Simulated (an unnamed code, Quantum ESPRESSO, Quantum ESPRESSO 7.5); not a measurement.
# Thickness dependence of honeycomb InP

Aim: screening, gap and ionisation potential of honeycomb InP against the number of layers.

Calculated with Quantum ESPRESSO 7.5; plane-wave DFT, LDA, GBRV ultrasoft pseudopotentials (geometry by the unnamed code with PAW datasets; geometry under PBE and PBE-D3(BJ)).

### 1. Set-up

The cell holds 2 atoms: 1 P and 1 In. Cell: a = 4.250 Å, b = 4.250 Å, c = 17.500 Å, α = 90.0°, β = 90.0°, γ = 120.0°. It derives from InP. Vacuum lies along c.

This sheet is a model structure: its symmetry is held, and its stability is not tested here.

### 2. Geometry from the unnamed code, 1 layer

The geometry comes first, from a plane-wave PAW code, so that the later runs on this slab share one structure.

The input, input.yaml:

```yaml
crystal:
  lattice:
    - [4.25, 0.0, 0.0]
    - [-2.125, 3.6806079661, 0.0]
    - [0.0, 0.0, 17.5]
  atoms:
    - { symbol: P, position: [0.6666666667, 0.3333333333, 0.4857142857] }
    - { symbol: In, position: [0.3333333333, 0.6666666667, 0.5142857143] }
kpoints:
  mp_grid: { grid: [6, 6, 1] }
hamiltonian:
  xc: pbe
scf:
  occupations: { method: fermi_dirac, width: 0.05 }
  convergence: { dr2_threshold: 1.0e-08 }
efield:
  axis: 3
  dipole_correction: true
  ramp_position: 0.97
  ramp_width: 0.04
relax:
  f_tol: 0.01
  cell: { fix: [c, alpha, beta] }
output:
  write_potential: true
  write_density: true
  volumetric_format: npy
```

Started as:

```
> dft run input.yaml --threads 2 --pin off --max-ram 4096MiB --backend cpu --events-out ev --progress --plain --runs-dir out
```

Numbers of over 12 decimals in the logs are rounded to 6 here.

Output:

```text
Warning: relax.cell: scf.convergence.dr2_threshold = 1e-8 eV is looser than the 2e-10 eV advised for a relaxation that steers and ends on the stress (1e-10 eV for each atom of the cell: 2). What an SCF threshold leaves in a stress goes as its square root, and in the free energy as the threshold itself, and one threshold admits the most on a small cell: [figures from the program's tests cut] Set scf.convergence.dr2_threshold to 2e-10 eV or tighter. The threshold is an SCF's pass mark: one that does not reach it within its budget of iterations ends unconverged, or closes short of it on a stop that the run arms, and scf.convergence.dr2_threshold's page says what that costs each kind of run
Engine: dft, aarch64-unknown-linux-gnu
Pseudopotentials: kind: paw
Pseudopotential: P, paw, valence charge 5, recommended cutoff 420 eV (normal), P.paw
Pseudopotential: In, paw, valence charge 13, recommended cutoff 420 eV (normal), In.paw
Functional definition: PBE
  parameter kappa = 0.804
  parameter beta = 0.066725
  exchange = pbe_x(kappa = kappa, mu = beta*pi^2/3)
  correlation = pbe_c(beta = beta)
Crystal: 2 atoms, lattice volume = 273.745 Å³
Basis set: ecut = 420 eV, 5333 PW (Γ), exchange–correlation on 60×60×240 points (8 copies of the dense FFT grid, shifted against one another)
Bands: 13, of which v1, the nominal top of the filled ones, is band 9 counted from 1 (8 counted from 0)
Symmetry: 6 space group operations
Space group: P3m1 (ITA 156), of the structure as read, at distance tolerance 6.5e-5 Å
k-points: 7 of 36 (time reversal used)
Non-local potential: P, projectors of the file, l = 0: 2, l = 1: 2, l = 2: 2
Non-local potential: In, projectors of the file, l = 0: 2, l = 1: 2, l = 2: 2, l = 3: 2
PAW form: soft (Blöchl's): semilocal exchange-correlation on the pseudo side does not see the compensation charge
PAW one-centre angular grid: P, 110 points (default); XC on 64 Gauss nodes
PAW one-centre angular grid: In, 590 points (default); XC on 64 Gauss nodes
Initial density: superposition of atomic densities (neutral atoms: chi_scale 0, normalization atom), corrected by the library's trained network
Initial wavefunctions: pseudopotential atomic-orbital guess
Functional: x = pbe(κ = 0.804, μ = 0.219515), c = pbe(β = 0.066725)
SCF iter   1: F=—  HF=-6353.123460 eV  |F-HF|=—  |Δ(HF+E_count)|=         —  Δρ=1.80e-3  dr2=1.49e-2  ethr=1.77e-3  p=0.077 e·Å  D=5.06e-2 V/Å  ΔV_dip=-0.89 eV  dr2_dipole=3.30e-5  V_vac-E_F(+/−)=4.22/5.11 eV  ⟨swp⟩=7.6  Hψ=683  notcnv=0
efield: sawtooth ramp at fractional position 0.9700 (set: `efield.ramp_position`, or a place that a band, a saddle search or an elastic batch's reference lends), width 0.0400; the density the first Hamiltonian is built on has a dipole p = 0.077 e·Å; the dipole correction subtracts the counter field D = 5.06e-2 V/Å, which shifts the + side's vacuum level by -0.89 eV against the − side's; the planar-averaged density in the ramp window peaks in size at 8.6e-6 e/Å³
preconditioner: auto → none  [insulator: Δε(μ)=0.883 eV  Ē_g=13.785 eV  σ=0.050 eV  W_gap=1.00  n_scr=14 (ndim 8)  ℏωp=9.5 eV  f_vac=0.721  D(μ)=0.00/eV (n_scr^D=0)  ε∞_Penn≈1.5]
SCF iter   2: F=—  HF=-6353.123916 eV  |F-HF|=—  |Δ(HF+E_count)|=   4.56e-4  Δρ=6.42e-4  dr2=1.57e-3  ethr=8.28e-5  p=0.082 e·Å  D=5.39e-2 V/Å  ΔV_dip=-0.94 eV  dr2_dipole=2.58e-5  V_vac-E_F(+/−)=4.21/5.15 eV  ⟨swp⟩=2.7  Hψ=238  notcnv=0
SCF iter   3: F=—  HF=-6353.124902 eV  |F-HF|=—  |Δ(HF+E_count)|=   9.86e-4  Δρ=3.12e-4  dr2=6.39e-4  ethr=8.70e-6  p=0.086 e·Å  D=5.71e-2 V/Å  ΔV_dip=-1.00 eV  dr2_dipole=4.45e-5  V_vac-E_F(+/−)=4.16/5.16 eV  ⟨swp⟩=3.0  Hψ=196  notcnv=0
SCF iter   4: F=—  HF=-6353.125275 eV  |F-HF|=—  |Δ(HF+E_count)|=   3.73e-4  Δρ=2.25e-4  dr2=7.22e-4  ethr=3.55e-6  p=0.081 e·Å  D=5.34e-2 V/Å  ΔV_dip=-0.93 eV  dr2_dipole=1.38e-4  V_vac-E_F(+/−)=4.20/5.13 eV  ⟨swp⟩=2.3  Hψ=175  notcnv=0
SCF iter   5: F=—  HF=-6353.125180 eV  |F-HF|=—  |Δ(HF+E_count)|=   9.45e-5  Δρ=6.48e-5  dr2=2.15e-5  ethr=3.55e-6  p=0.085 e·Å  D=5.60e-2 V/Å  ΔV_dip=-0.98 eV  dr2_dipole=2.15e-6  V_vac-E_F(+/−)=4.17/5.15 eV  ⟨swp⟩=2.0  Hψ=104  notcnv=0
SCF iter   6: F=—  HF=-6353.125192 eV  |F-HF|=—  |Δ(HF+E_count)|=   1.17e-5  Δρ=1.86e-5  dr2=9.11e-7  ethr=1.20e-7  p=0.085 e·Å  D=5.64e-2 V/Å  ΔV_dip=-0.99 eV  dr2_dipole=4.02e-8  V_vac-E_F(+/−)=4.17/5.15 eV  ⟨swp⟩=3.0  Hψ=158  notcnv=0
SCF iter   7: F=—  HF=-6353.125140 eV  |F-HF|=—  |Δ(HF+E_count)|=   5.21e-5  Δρ=3.69e-6  dr2=3.24e-8  ethr=5.06e-9  p=0.085 e·Å  D=5.64e-2 V/Å  ΔV_dip=-0.99 eV  dr2_dipole=2.20e-10  V_vac-E_F(+/−)=4.17/5.15 eV  ⟨swp⟩=2.3  Hψ=125  notcnv=0
SCF iter   8: F=-6353.125140 eV  HF=-6353.125140 eV  |F-HF|=4.21e-9  |Δ(HF+E_count)|=   4.78e-8  Δρ=7.80e-7  dr2=1.99e-9  ethr=5.56e-11  p=0.085 e·Å  D=5.64e-2 V/Å  ΔV_dip=-0.99 eV  dr2_dipole=1.21e-11  V_vac-E_F(+/−)=4.17/5.15 eV  ⟨swp⟩=9.9  Hψ=569  notcnv=0
SCF 1 converged in 8 iterations: F = -6353.125140 eV  dr2 = 1.99e-9
  greatest PAW one-centre occupation: 0.982 electrons in one spin orbital (limit 2), on the In atom at site 1 (counted from 0), in its partial waves of l = 2
relax step   1: F+E_penalty+E_count = -6353.12514012 eV  Δ(F+E_penalty+E_count) = +0.000e0 eV  max|allowed force component| = 3.930e-2 eV/Å  Δτ_max = 0.0000 Å  P = -0.197 GPa  Ω = 273.745 Å³  fix = [c, alpha, beta]  reactions: c -0.011 GPa  (8 SCF iters, accepted)
Crystal: 2 atoms, lattice volume = 270.808 Å³
Basis set: ecut = 420 eV, 5285 PW (Γ), exchange–correlation on 60×60×240 points (8 copies of the dense FFT grid, shifted against one another)
Initial density: handed on by an earlier stage of this run
Initial wavefunctions: those handed on with the density
iter 1 solved again at ethr=3.97e-6 eV; its pass at ethr=3.10e-3 eV (dr2=7.14e-4 eV) is discarded
SCF iter   1: F=—  HF=-6353.128860 eV  |F-HF|=—  |Δ(HF+E_count)|=         —  Δρ=3.38e-4  dr2=8.00e-4  ethr=3.97e-6  p=0.084 e·Å  D=5.64e-2 V/Å  ΔV_dip=-0.99 eV  dr2_dipole=2.33e-5  V_vac-E_F(+/−)=4.16/5.14 eV  ⟨swp⟩=3.0  Hψ=736  notcnv=0
efield: sawtooth ramp at fractional position 0.9700 (set: `efield.ramp_position`, or a place that a band, a saddle search or an elastic batch's reference lends), width 0.0400; the density the first Hamiltonian is built on has a dipole p = 0.084 e·Å; the dipole correction subtracts the counter field D = 5.64e-2 V/Å, which shifts the + side's vacuum level by -0.99 eV against the − side's; the planar-averaged density in the ramp window peaks in size at 1.1e-7 e/Å³
[...]
Crystal: 2 atoms, lattice volume = 269.935 Å³
Basis set: ecut = 420 eV, 5261 PW (Γ), exchange–correlation on 60×60×240 points (8 copies of the dense FFT grid, shifted against one another)
iter 1 solved again at ethr=3.92e-7 eV; its pass at ethr=3.10e-3 eV (dr2=7.05e-5 eV) is discarded
SCF iter   1: F=—  HF=-6353.128896 eV  |F-HF|=—  |Δ(HF+E_count)|=         —  Δρ=1.16e-4  dr2=8.22e-5  ethr=3.92e-7  p=0.085 e·Å  D=5.72e-2 V/Å  ΔV_dip=-1.00 eV  dr2_dipole=7.69e-7  V_vac-E_F(+/−)=4.11/5.11 eV  ⟨swp⟩=3.0  Hψ=722  notcnv=0
efield: sawtooth ramp at fractional position 0.9700 (set: `efield.ramp_position`, or a place that a band, a saddle search or an elastic batch's reference lends), width 0.0400; the density the first Hamiltonian is built on has a dipole p = 0.085 e·Å; the dipole correction subtracts the counter field D = 5.72e-2 V/Å, which shifts the + side's vacuum level by -1.00 eV against the − side's; the planar-averaged density in the ramp window peaks in size at 1.1e-7 e/Å³
preconditioner: auto → none  [insulator: Δε(μ)=1.057 eV  Ē_g=13.835 eV  σ=0.050 eV  W_gap=1.00  n_scr=14 (ndim 8)  ℏωp=9.6 eV  f_vac=0.721  D(μ)=0.00/eV (n_scr^D=0)  ε∞_Penn≈1.5]
SCF iter   2: F=—  HF=-6353.128886 eV  |F-HF|=—  |Δ(HF+E_count)|=   1.07e-5  Δρ=6.46e-5  dr2=4.06e-5  ethr=3.92e-7  p=0.086 e·Å  D=5.77e-2 V/Å  ΔV_dip=-1.01 eV  dr2_dipole=6.22e-6  V_vac-E_F(+/−)=4.10/5.11 eV  ⟨swp⟩=3.0  Hψ=164  notcnv=0
SCF iter   3: F=—  HF=-6353.128879 eV  |F-HF|=—  |Δ(HF+E_count)|=   6.14e-6  Δρ=3.01e-5  dr2=8.21e-6  ethr=2.26e-7  p=0.085 e·Å  D=5.69e-2 V/Å  ΔV_dip=-1.00 eV  dr2_dipole=1.29e-6  V_vac-E_F(+/−)=4.11/5.10 eV  ⟨swp⟩=3.0  Hψ=152  notcnv=0
SCF iter   4: F=—  HF=-6353.128817 eV  |F-HF|=—  |Δ(HF+E_count)|=   6.23e-5  Δρ=1.46e-5  dr2=5.13e-7  ethr=4.56e-8  p=0.085 e·Å  D=5.71e-2 V/Å  ΔV_dip=-1.00 eV  dr2_dipole=1.91e-8  V_vac-E_F(+/−)=4.10/5.10 eV  ⟨swp⟩=2.0  Hψ=108  notcnv=0
SCF iter   5: F=—  HF=-6353.128817 eV  |F-HF|=—  |Δ(HF+E_count)|=   9.54e-8  Δρ=4.12e-6  dr2=3.83e-8  ethr=2.85e-9  p=0.085 e·Å  D=5.71e-2 V/Å  ΔV_dip=-1.00 eV  dr2_dipole=2.04e-9  V_vac-E_F(+/−)=4.10/5.10 eV  ⟨swp⟩=2.0  Hψ=114  notcnv=0
SCF iter   6: F=-6353.128817 eV  HF=-6353.128817 eV  |F-HF|=1.01e-9  |Δ(HF+E_count)|=   1.77e-8  Δρ=6.18e-7  dr2=7.35e-10  ethr=5.56e-11  p=0.085 e·Å  D=5.71e-2 V/Å  ΔV_dip=-1.00 eV  dr2_dipole=9.78e-12  V_vac-E_F(+/−)=4.10/5.10 eV  ⟨swp⟩=9.4  Hψ=581  notcnv=0
SCF 3 converged in 6 iterations: F = -6353.128817 eV  dr2 = 7.35e-10
relax step   3: F+E_penalty+E_count = -6353.12881730 eV  Δ(F+E_penalty+E_count) = -2.405e-4 eV  max|allowed force component| = 1.032e-3 eV/Å  Δτ_max = 0.0013 Å  P = +0.002 GPa  Ω = 269.935 Å³  energy of the carried Pulay correction = +1.588e-4 eV  fix = [c, alpha, beta]  reactions: c +0.000 GPa  (6 SCF iters, accepted)
Initial wavefunctions: pseudopotential atomic-orbital guess (no wavefunctions were taken with the density)
iter 1 solved again at ethr=2.54e-7 eV; its pass at ethr=3.10e-3 eV (dr2=4.57e-5 eV) is discarded
SCF iter   1: F=—  HF=-6353.128704 eV  |F-HF|=—  |Δ(HF+E_count)|=         —  Δρ=1.01e-5  dr2=5.03e-8  ethr=2.54e-7  p=0.085 e·Å  D=5.71e-2 V/Å  ΔV_dip=-1.00 eV  dr2_dipole=3.90e-11  V_vac-E_F(+/−)=4.10/5.10 eV  ⟨swp⟩=4.3  Hψ=984  notcnv=0
efield: sawtooth ramp at fractional position 0.9700 (set: `efield.ramp_position`, or a place that a band, a saddle search or an elastic batch's reference lends), width 0.0400; the density the first Hamiltonian is built on has a dipole p = 0.085 e·Å; the dipole correction subtracts the counter field D = 5.71e-2 V/Å, which shifts the + side's vacuum level by -1.00 eV against the − side's; the planar-averaged density in the ramp window peaks in size at 1.0e-7 e/Å³
preconditioner: auto → none  [insulator: Δε(μ)=1.056 eV  Ē_g=13.834 eV  σ=0.050 eV  W_gap=1.00  n_scr=14 (ndim 8)  ℏωp=9.6 eV  f_vac=0.721  D(μ)=0.00/eV (n_scr^D=0)  ε∞_Penn≈1.5]
SCF iter   2: F=—  HF=-6353.128651 eV  |F-HF|=—  |Δ(HF+E_count)|=   5.30e-5  Δρ=4.43e-6  dr2=1.03e-8  ethr=2.79e-10  p=0.085 e·Å  D=5.71e-2 V/Å  ΔV_dip=-1.00 eV  dr2_dipole=1.62e-10  V_vac-E_F(+/−)=4.10/5.10 eV  ⟨swp⟩=3.1  Hψ=197  notcnv=0
SCF iter   3: F=-6353.128651 eV  HF=-6353.128651 eV  |F-HF|=6.65e-9  |Δ(HF+E_count)|=   1.64e-8  Δρ=1.32e-6  dr2=7.77e-9  ethr=5.56e-11  p=0.085 e·Å  D=5.71e-2 V/Å  ΔV_dip=-1.00 eV  dr2_dipole=1.40e-9  V_vac-E_F(+/−)=4.10/5.10 eV  ⟨swp⟩=12.4  Hψ=719  notcnv=0
SCF 4 converged in 3 iterations: F = -6353.128651 eV  dr2 = 7.77e-9
relax step   4: F+E_penalty+E_count = -6353.12865103 eV  Δ(F+E_penalty+E_count) = +1.663e-4 eV  max|allowed force component| = 9.835e-4 eV/Å  Δτ_max = 0.0000 Å  P = +0.002 GPa  Ω = 269.935 Å³  fix = [c, alpha, beta]  reactions: c -0.000 GPa  stress off target by 3.03e-3 GPa on what of the cell is left free  SCF on the basis re-selected at this cell (its energy is not comparable with the rows above)  (3 SCF iters)
basis re-selected at this cell: Δ(F+E_penalty+E_count) = +1.663e-4 eV, ΔP = -0.000 GPa vs the last step (what re-selecting the basis moved, of the pressure what is left beyond the Pulay correction that the steps carried, after the strain that the cell walked since its last selection, with what the two solves' SCF thresholds leave and, on support functions, any second-order correction that the steps lacked; it is no m [...]
SCF converged after 3 iterations
Free energy (F): -6353.128651 eV
Harris-Foulkes:  -6353.128651 eV  (|F-HF|=6.65e-9)
Internal energy: -6353.128649 eV  (E = F + TS)
E sigma→0 (E₀):  -6353.128650 eV
Entropy (-TS):   -0.000002 eV (-0.001 meV/atom)
Fermi energy:    -2.416193 eV
Dipole field:    D = 0.057157 V/Å  (p = 0.085265 e·Å, saw-weighted, corrected)
Work function:   Φ+ = 4.1038 eV   Φ− = 5.1040 eV
Levels:          The Fermi level and band energies are counted from a zero that moves with the ramp; work functions are not
--- Per-component energies (eV) ---
  E_band       = -223.758365
  E_kinetic    = 310.683382
  E_local      = -5675.076227  (includes V_loc(G=0)·N_el)
  E_nonlocal   = 400.989069
  E_hartree    = 2604.265590
  E_xc         = -275.255900
  E_vxc        = -157.883906  (∫ρ·V_xc dr)
  E_paw        = -4724.145077  (= ΣΔE_a)
  E_vpaw       = -310.712583  (= ΣTr[D̂ρ^β])
  E_aug_tail   = 0.000029  (compensation charges beyond the density's cutoff)
  E_efield     = 0.002437  (sawtooth field / dipole correction)
  E_vefield    = -0.288999  (∫n·V_field dr)
  E_ewald      = 1005.408048
  E_smearing   = -0.000002  (= −TS)
  E_closure    = -0.000000  (closes the sum)
  Σ components = -6353.128651   (vs F -6353.128651, Δ=0.00e0)
--- Forces (eV/Å), atoms counted from 1 ---
  atom   1  P      0.00000000    -0.00000000     0.00096302
  atom   2  In     0.00000000     0.00000000    -0.00100394
  max |Σ_I F_I| component: 4.09e-5 eV/Å
--- Stress (GPa, compression-positive) ---
        0.003025      -0.000000       0.000000
       -0.000000       0.003025       0.000000
        0.000000      -0.000000      -0.000326
  P = ⅓ Tr σ = 0.0019 GPa (0.019 kbar)
--- Band table (eV; the first three rows and the last of 7) ---
  k-point 0: bands = [... 5 lower, -13.0218, -4.9142, -3.1654, -3.1654, -1.9061, 0.5727, 1.9880, 1.9880]
  k-point 1: bands = [... 5 lower, -12.7918, -5.3474, -4.2503, -3.5679, -0.7175, 0.7381, 1.8405, 2.3110]
  k-point 2: bands = [... 5 lower, -12.1912, -7.1714, -4.1920, -3.7836, -0.6346, 0.2580, 2.3595, 3.2335]
  k-point 6: bands = [... 5 lower, -11.5108, -8.0978, -5.8069, -2.9623, -0.8226, 2.4482, 2.4490, 3.8036]
--- Relaxed structure (3 steps of the walk, 3 accepted, 1 SCFs on fresh bases) ---
  F+E_penalty+E_count = -6353.12865103 eV   max|allowed force component| = 9.835e-4 eV/Å   (the final SCF, on the basis selected at the relaxed cell)
  cell:  # Å, volume = 269.9355 Å³
    - [4.220323, 0.0, 0]
    - [-2.110161, 3.654907, 0]
    - [0, 0, 17.5]
  atoms:
    - { symbol: P, position: [0.666667, 0.333333, 0.485775] }
    - { symbol: In, position: [0.333333, 0.666667, 0.514225] }
```

Wall time 4.5 s (2 threads of Arm Neoverse V2, shared host); peak memory 0.42 GiB; 8.5 s of CPU time.

Step by step:

| step | energy less that of the first step (eV) | largest force component (eV/Å) | pressure (GPa) | volume (Å³) |
| --- | --- | --- | --- | --- |
| 1 | 0.0000 | 0.0393 | -0.20 | 273.75 |
| 2 | -0.0034 | 0.0137 | -0.05 | 270.81 |
| 3 | -0.0037 | 0.0010 | 0.00 | 269.94 |
| 4* | -0.0035 | 0.0010 | 0.00 | 269.94 |

Relaxation steps marked * repeat the geometry before them on a plane-wave basis chosen anew for their cell, so energy and pressure can jump there.

Forces are held to the 6 operations that the run works with; a distortion that breaks them can't arise in this run.

| cell as run | before | after | change |
| --- | --- | --- | --- |
| a (Å) | 4.250 | 4.220 | -0.7 % |
| b (Å) | 4.250 | 4.220 | -0.7 % |

Final coordinates:

```xyz
2
Lattice="4.2203 0.0000 0.0000 -2.1102 3.6549 0.0000 0.0000 0.0000 17.5000" Properties=species:S:1:pos:R:3
P     2.1102    1.2183    8.5011
In    0.0000    2.4366    8.9989
```

Read from the output:

| Item | Value |
| --- | --- |
| free energy | -6353.1287 eV |
| Fermi energy | -2.416 eV |
| gap by band count | 1.056 eV |
| symmetry operations | 6 |
| dipole along the normal | 0.08526 e·Å |
| vacuum level at the upper face over a Fermi level inside the gap | 4.104 eV |
| vacuum level at the lower face over a Fermi level inside the gap | 5.104 eV |

(Continued in part 2 of 8.)

[Logs are printed without paths, hosts, clocks, repeated set-up lines and the standing remarks that a program may print on its own settings, such as how far it seeks lower states.]

[Hosts, paths, dates, database ids (printed as entryN), source tags and the programs' standing remarks are cut or masked in the printed files.]

[Maps of the electrostatic potential energy from the unnamed code leave out the sawtooth potential of an applied field or a dipole correction, so their vacuum need not be flat; planar profiles and work functions include it.]
